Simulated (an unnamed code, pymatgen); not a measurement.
# Indexing a powder pattern

The list is the powder pattern of one crystalline phase, taken with Cu Kα (mean) X-rays, λ = 1.54184 Å. Its formula is TiMn.

Simulated with pymatgen: kinematic powder X-ray diffraction, neutral independent atoms without anomalous dispersion, Lorentz-polarisation factor of an unpolarised beam without monochromator; isotropic B of 0.84 Å² (Mn) and 1.07 Å² (Ti). In this Laue class inequivalent planes fall at the same angle; a line is named by one strong member, which may differ between radiations. Listed are lines of intensity 0.1 or more between 10° and 65°.

| 2θ (°) | d (Å) | I |
| --- | --- | --- |
| 26.038 | 3.4221 | 1.3 |
| 32.032 | 2.7941 | 9.6 |
| 37.155 | 2.4198 | 13.7 |
| 41.733 | 2.1643 | 100.0 |
| 45.933 | 1.9757 | 47.8 |
| 53.559 | 1.7110 | 0.9 |
| 57.095 | 1.6132 | 7.5 |
| 60.495 | 1.5304 | 0.3 |
| 63.785 | 1.4592 | 7.7 |

Q: What are the crystal system, the lattice parameters and the possible space groups?

Take 1/d² = (2 sin θ/λ)² for each line. The values are whole multiples N of one number, 0.042696 Å⁻², so the metric is cubic with N = h² + k² + l².

| 2θ (°) | 1/d² (Å⁻²) | N | hkl | a = d√N (Å) |
| --- | --- | --- | --- | --- |
| 26.038 | 0.08539 | 2 | 110 | 4.8396 |
| 32.032 | 0.12809 | 3 | 111 | 4.8396 |
| 37.155 | 0.17078 | 4 | 200 | 4.8396 |
| 41.733 | 0.21348 | 5 | 210 | 4.8396 |
| 45.933 | 0.25618 | 6 | 211 | 4.8396 |
| 53.559 | 0.34157 | 8 | 220 | 4.8395 |
| 57.095 | 0.38427 | 9 | 221, 300 | 4.8396 |
| 60.495 | 0.42696 | 10 | 301 | 4.8396 |
| 63.785 | 0.46966 | 11 | 311 | 4.8395 |

Cell: a = 4.8396 Å; volume 113.3 Å³.

In the true structure no condition holds for general hkl: the lattice is primitive. Further conditions: h00: h=2n (conditions on zones mark glide planes, those on rows screw axes). Absences alone leave P2_13 and P4_232; intensities must choose among them.

In the model, 4 formula units of TiMn fill the cell, 14.2 Å³ a site, density 6.02 g/cm³.

The pattern was computed from this structure, TiMn, P2_13 (no. 198):

```
site  atom       x       y       z
  4a    Mn  0.8494  0.6506  0.3494
  4a    Ti  0.1543  0.3457  0.6543
```

A made-up structure: cell and coordinates come from a PBE relaxation of a made-up starting structure.

What the underlying runs cost (TiMn), all on 4 threads of Intel Xeon 6975P-C (Granite Rapids), shared host:

| program | run | level | atoms | k-mesh | cutoff | wall time |
| --- | --- | --- | --- | --- | --- | --- |
| pymatgen | X-ray powder pattern | – | – | – | – | 1.2 s |
| unnamed code | cell relaxation | PBE, spin-polarised | 8 | 6×6×6 | 420 eV | 39 s |

[Logs are printed without paths, hosts, clocks, repeated set-up lines and the standing remarks that a program may print on its own settings, such as how far it seeks lower states.]

[A formula made up here can match a known compound.]
